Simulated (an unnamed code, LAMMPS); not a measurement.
# Liquid mixture of diglyme and H2O at 300 K (72 atoms): cheaper and dearer calculations compared, part 4 of 4

One fixed geometry of liquid mixture of diglyme and H2O at 300 K (72 atoms) is solved on a ladder of settings. A setting counts as converged where the r.m.s. difference of forces stays under 1 % of the r.m.s. force.

unnamed code; Kohn-Sham DFT, PBE+D3(BJ), PAW (set soft_2), plane waves.

The cell: 18 C, 10 O and 44 H. The network of contacts between molecules at the start is that of the classical potential that made the cell. The density was typed from a rule of thumb and may lie off the real one at this temperature. Only the Γ point is sampled in the main run, in a cell whose shortest periodic width is 9 Å.

So far. Step 11 (K-mesh 2×2×2): Forces differ from the reference by 12 meV/Å r.m.s., 1.4 % of their size, over a tolerance of 1 %; the energy by -0.41 meV/atom and the gap by -0.048 eV. It took 27 s and 9 cycles; the reference's time can't be set against it, since the two runs asked for unlike analyses. This is the tighter run, so the reference isn't converged in this setting (nor is this run shown to be). Step 12 (Changed: total_charge = 1): Forces differ from the reference by 69 meV/Å r.m.s., 8.1 % of their size.

## (14) The reference in detail (continued)

Valence density in the ac plane at fractional y = 0.532, with atoms of C and O and H within 0.2 Å of it. It is the smooth field of the valence electrons, not physical close to the nuclei.

Ten steps, logarithmic in the rise over the least value, from '_' (0.0 e/Å³) to '@' (6.1 e/Å³), each cell a mean:
```
****==::__________..--====--::::......--++**######
@@%%**--..________::==****++======::..::--==++**%%
@@@@**--..________::==**####******==....::::--++%%
%%##++::..________..--++########**--......::--++##
**++--::....______..--++**##**++==::....::==++****
**==------::..____..::==++**++--::..__..--++**####
##**++++**++::..__..::--====--::..____..--++**####
**########++--..____..::::::....______..::--==++**
**####**++==::________................__....::--==
++####++==::..______________..::----::..____....--
**%%##++--..______________..::==++++==..______::==
%%@@@@**--..______________..::==****==::______::++
%%@@%%**--..______________..::--++++--..______::++
++##**==::........__________..::::::::..______..--
::----::..::--==--::..__________....____________..
__....__..--++**++--::..__________________________
________..--**##**++--::..________________________
________..--++****++++==::________________________
________::==++**++++====::____________________....
..______::==**++==----::..________________..::--::
::..____::==++==--::....________________..::==**++
--..____..::--::....__________________..::==**##**
--..________....______________________::==++####++
==::..______________........________..--++**####**
```
Columns run along a (9.1 Å), rows up along c (9.1 Å). Atoms in or near the plane, at fractional coordinates: C at (0.08, 0.64), C at (0.95, 0.75), O at (0.02, 0.90), C at (0.90, 0.00), H at (0.19, 0.69), H at (0.94, 0.12), C at (0.53, 0.83), H at (0.64, 0.87), H at (0.45, 0.92), H at (0.68, 0.52).

Mean Löwdin charges: C -0.12, H +0.19, O -0.39 e (they miss 1.4 % of the electrons, so they add up to more than the cell's charge). The largest share in the top eV of filled states is O p (75 % of the projected weight), and in the lowest eV of empty states H s (42 % of the projected weight).

## (15) Structure statistics

Bonds and neighbours are counted at the geometry of the runs.

Density 0.942 g/cm³, 10.30 Å³ an atom.

g(r), total and by pair (bins of 0.2 Å):

```csv
r (Å),total,H-H,H-C,H-O,C-C,C-O,O-O
0.90,0.12,0.00,0.00,0.70,0.00,0.00,0.00
1.10,4.09,0.00,13.05,0.64,0.00,0.00,0.00
1.30,0.30,0.00,0.00,0.00,0.00,4.33,0.00
1.50,0.99,0.00,0.00,0.00,4.66,10.01,0.00
1.70,0.80,2.14,0.00,0.00,0.00,0.00,0.00
1.90,0.49,0.90,0.00,0.89,0.00,0.00,0.00
2.10,1.65,0.54,1.46,5.92,0.00,0.00,0.00
2.30,0.82,0.86,0.80,0.26,1.76,1.47,0.00
2.50,1.00,1.22,0.64,0.86,1.22,1.84,0.00
2.70,0.86,0.88,0.92,1.29,0.00,0.00,1.59
2.90,0.76,0.90,0.79,0.78,0.41,0.00,1.38
3.10,0.71,0.76,0.78,0.69,0.19,0.50,1.23
3.30,0.97,1.09,0.96,1.04,0.34,0.92,0.56
3.50,0.90,0.95,0.95,0.88,0.99,0.66,0.00
3.70,0.93,0.95,1.05,0.63,1.46,0.59,0.44
3.90,0.92,1.00,1.06,0.71,0.83,0.54,0.79
4.10,1.03,1.19,0.96,0.84,0.76,0.98,1.74
4.30,1.00,0.97,1.15,0.91,0.79,0.98,0.64
```

Bonds by pair of elements; cutoffs follow the first minimum of g(r), held within bounds set by covalent radii, and pairs that aren't listed don't count as bonded:

```csv
pair A-B,cutoff (Å),bonds,mean length (Å),spread (Å),shortest (Å),B about A,A about B
H-C,1.34,42,1.09,0.028,1.02,0.955,2.33
H-O,1.21,2,1,0,1,0.045,0.2
C-C,1.85,6,1.53,0.033,1.49,0.667,0.667
C-O,1.73,18,1.43,0.038,1.37,1,1.8
```

How many atoms have how many bonded neighbours:

```csv
element,mean,1,2,4
C,4,0,0,18
H,1,44,0,0
O,2,0,10,0
```

By these cutoffs all C atoms have 4, all H atoms have 1 and all O atoms have 2 bonded neighbours.

The surroundings of C52, which bears the longest force, nearest first, numbered as they follow in the input and with coordinates relative to it.

```csv
atom,x,y,z,distance (Å),bonds,Löwdin charge (e),Fx,Fy,Fz (eV/Å)
C52,0.00,0.00,0.00,0.00,4,-0.08,2.42,1.57,-2.13
H63,-0.67,0.03,0.77,1.03,1,0.21,-2.25,0.02,1.86
H64,0.28,-1.03,-0.24,1.10,1,0.20,-0.13,0.06,-0.15
O51,1.25,0.57,0.50,1.46,2,-0.35,-0.52,1.11,0.06
C53,-0.48,0.74,-1.28,1.56,4,-0.08,1.88,-2.14,0.16
H66,-1.27,0.16,-1.68,2.11,1,0.20,-1.57,-0.58,-0.44
H65,-0.76,1.76,-1.21,2.27,1,0.18,-0.49,1.41,0.73
O54,0.60,0.63,-2.21,2.38,2,-0.36,0.09,0.71,-1.21
C50,1.22,2.03,0.79,2.50,4,-0.08,0.26,-1.95,1.83
H71,2.72,-0.23,-0.19,2.74,1,0.39,0.96,0.07,0.78
H62,1.05,2.60,-0.07,2.81,1,0.21,-0.48,0.80,-1.68
```

The column of bonds counts only the pairs H-C within 1.34 Å, H-O within 1.21 Å, C-C within 1.85 Å, C-O within 1.73 Å; other neighbours, such as metal atoms beside each other in a compound, aren't counted, and periodic images can show an atom twice.

## (16) What came out

```
free energy per atom                             : -151.2364 eV/atom
pressure                                         : 0.8459 GPa
r.m.s. force component                           : 0.8546 eV/Å
gap (highest filled to lowest empty level) : 4.588 eV
wall time of the 10 DFT runs                     : 2.1 min
```

**Reading.** Tightening the reference moves its forces by 0.68 % with a cutoff of 600 eV and 1.4 % with the k-mesh 2×2×2, so it isn't converged in k-sampling. Of the other numerical variants, support functions low (0.76 %) stays within 1 % of the reference; cutoff 350 eV (2.8 %) lies over 1 %. Among the changes of functional, dispersion, potentials or spin set against this reference, functional LDA (no dispersion) moves the forces most, by 288 meV/Å r.m.s. (34 %). At 72 atoms the run with support functions low takes roughly 12 times the time of plane waves (whose run also made extra analyses, so the like-for-like ratio is larger), in 11 SCF cycles against 9. Differences between support functions and plane waves include what basis error the plane-wave run still has.

In the run with charge -1 (smearing 0.025 eV, spin polarised): the moment of 0.87 μB falls short of a whole electron because smearing spreads the odd electron over both spins. In the reference run: between filled and empty levels lie 4.59 eV (at Γ alone); a semilocal functional tends to put such gaps too low. In a disordered cell it changes from sample to sample and from frame to frame. Counting bonds as in the table, all C atoms have 4, all H atoms have 1 and all O atoms have 2 bonded neighbours.

What to keep in mind: In the spin-polarised runs the search for a state of lower energy was switched off. The force components of 0.85 eV/Å r.m.s. reflect the temperature of the frame as well as the gap between the generating potential and DFT, above all in bond lengths inside molecules. The pressure of a single frame lacks the kinetic term. Charged cells carry a uniform neutralising background, with no correction for images.

Measured cost of this study's runs, whether or not they are used above (H22C9O5, 72 atoms), on shared hosts:

| program | run | level | charge | k-mesh | cutoff | hardware | wall time |
| --- | --- | --- | --- | --- | --- | --- | --- |
| unnamed code | SCF and DOS | PBE+D3(BJ) | 0 | 1×1×1 | 420 eV | 4 threads of Arm Neoverse V2 | 4.1 s |
| unnamed code | SCF and DOS | PBE+D3(BJ) | 0 | 1×1×1 | 930 eV | 4 threads of Arm Neoverse V2 | 14 s |
| unnamed code | SCF and DOS | LDA | 0 | 1×1×1 | 420 eV | 4 threads of Arm Neoverse V2 | 3.7 s |
| unnamed code | SCF and DOS | PBE+D3(BJ), low-accuracy support functions | 0 | 1×1×1 | 420 eV | 4 threads of Arm Neoverse V2 | 50 s |
| unnamed code | SCF and DOS | PBE+D3(BJ), spin-polarised | -1 | 1×1×1 | 420 eV | 4 threads of Arm Neoverse V2 | 11 s |
| unnamed code | SCF and DOS | PBE | 0 | 1×1×1 | 420 eV | 4 threads of Arm Neoverse V2 | 3.9 s |
| unnamed code | SCF and DOS | PBE+D3(BJ) | 0 | 1×1×1 | 600 eV | 4 threads of Arm Neoverse V2 | 6.5 s |
| unnamed code | SCF and DOS | PBE+D3(BJ) | 0 | 1×1×1 | 350 eV | 4 threads of Arm Neoverse V2 | 2.9 s |
| unnamed code | SCF and DOS | PBE+D3(BJ) | 0 | 2×2×2 | 420 eV | 4 threads of Arm Neoverse V2 | 27 s |
| unnamed code | SCF and DOS | PBE+D3(BJ) | +1 | 1×1×1 | 420 eV | 4 threads of Arm Neoverse V2 | 4.8 s |

[Logs are printed without paths, hosts, clocks, repeated set-up lines and the standing remarks that a program may print on its own settings, such as how far it seeks lower states.]

[Hosts, paths, dates, database ids (printed as entryN), source tags and the programs' standing remarks are cut or masked in the printed files.]
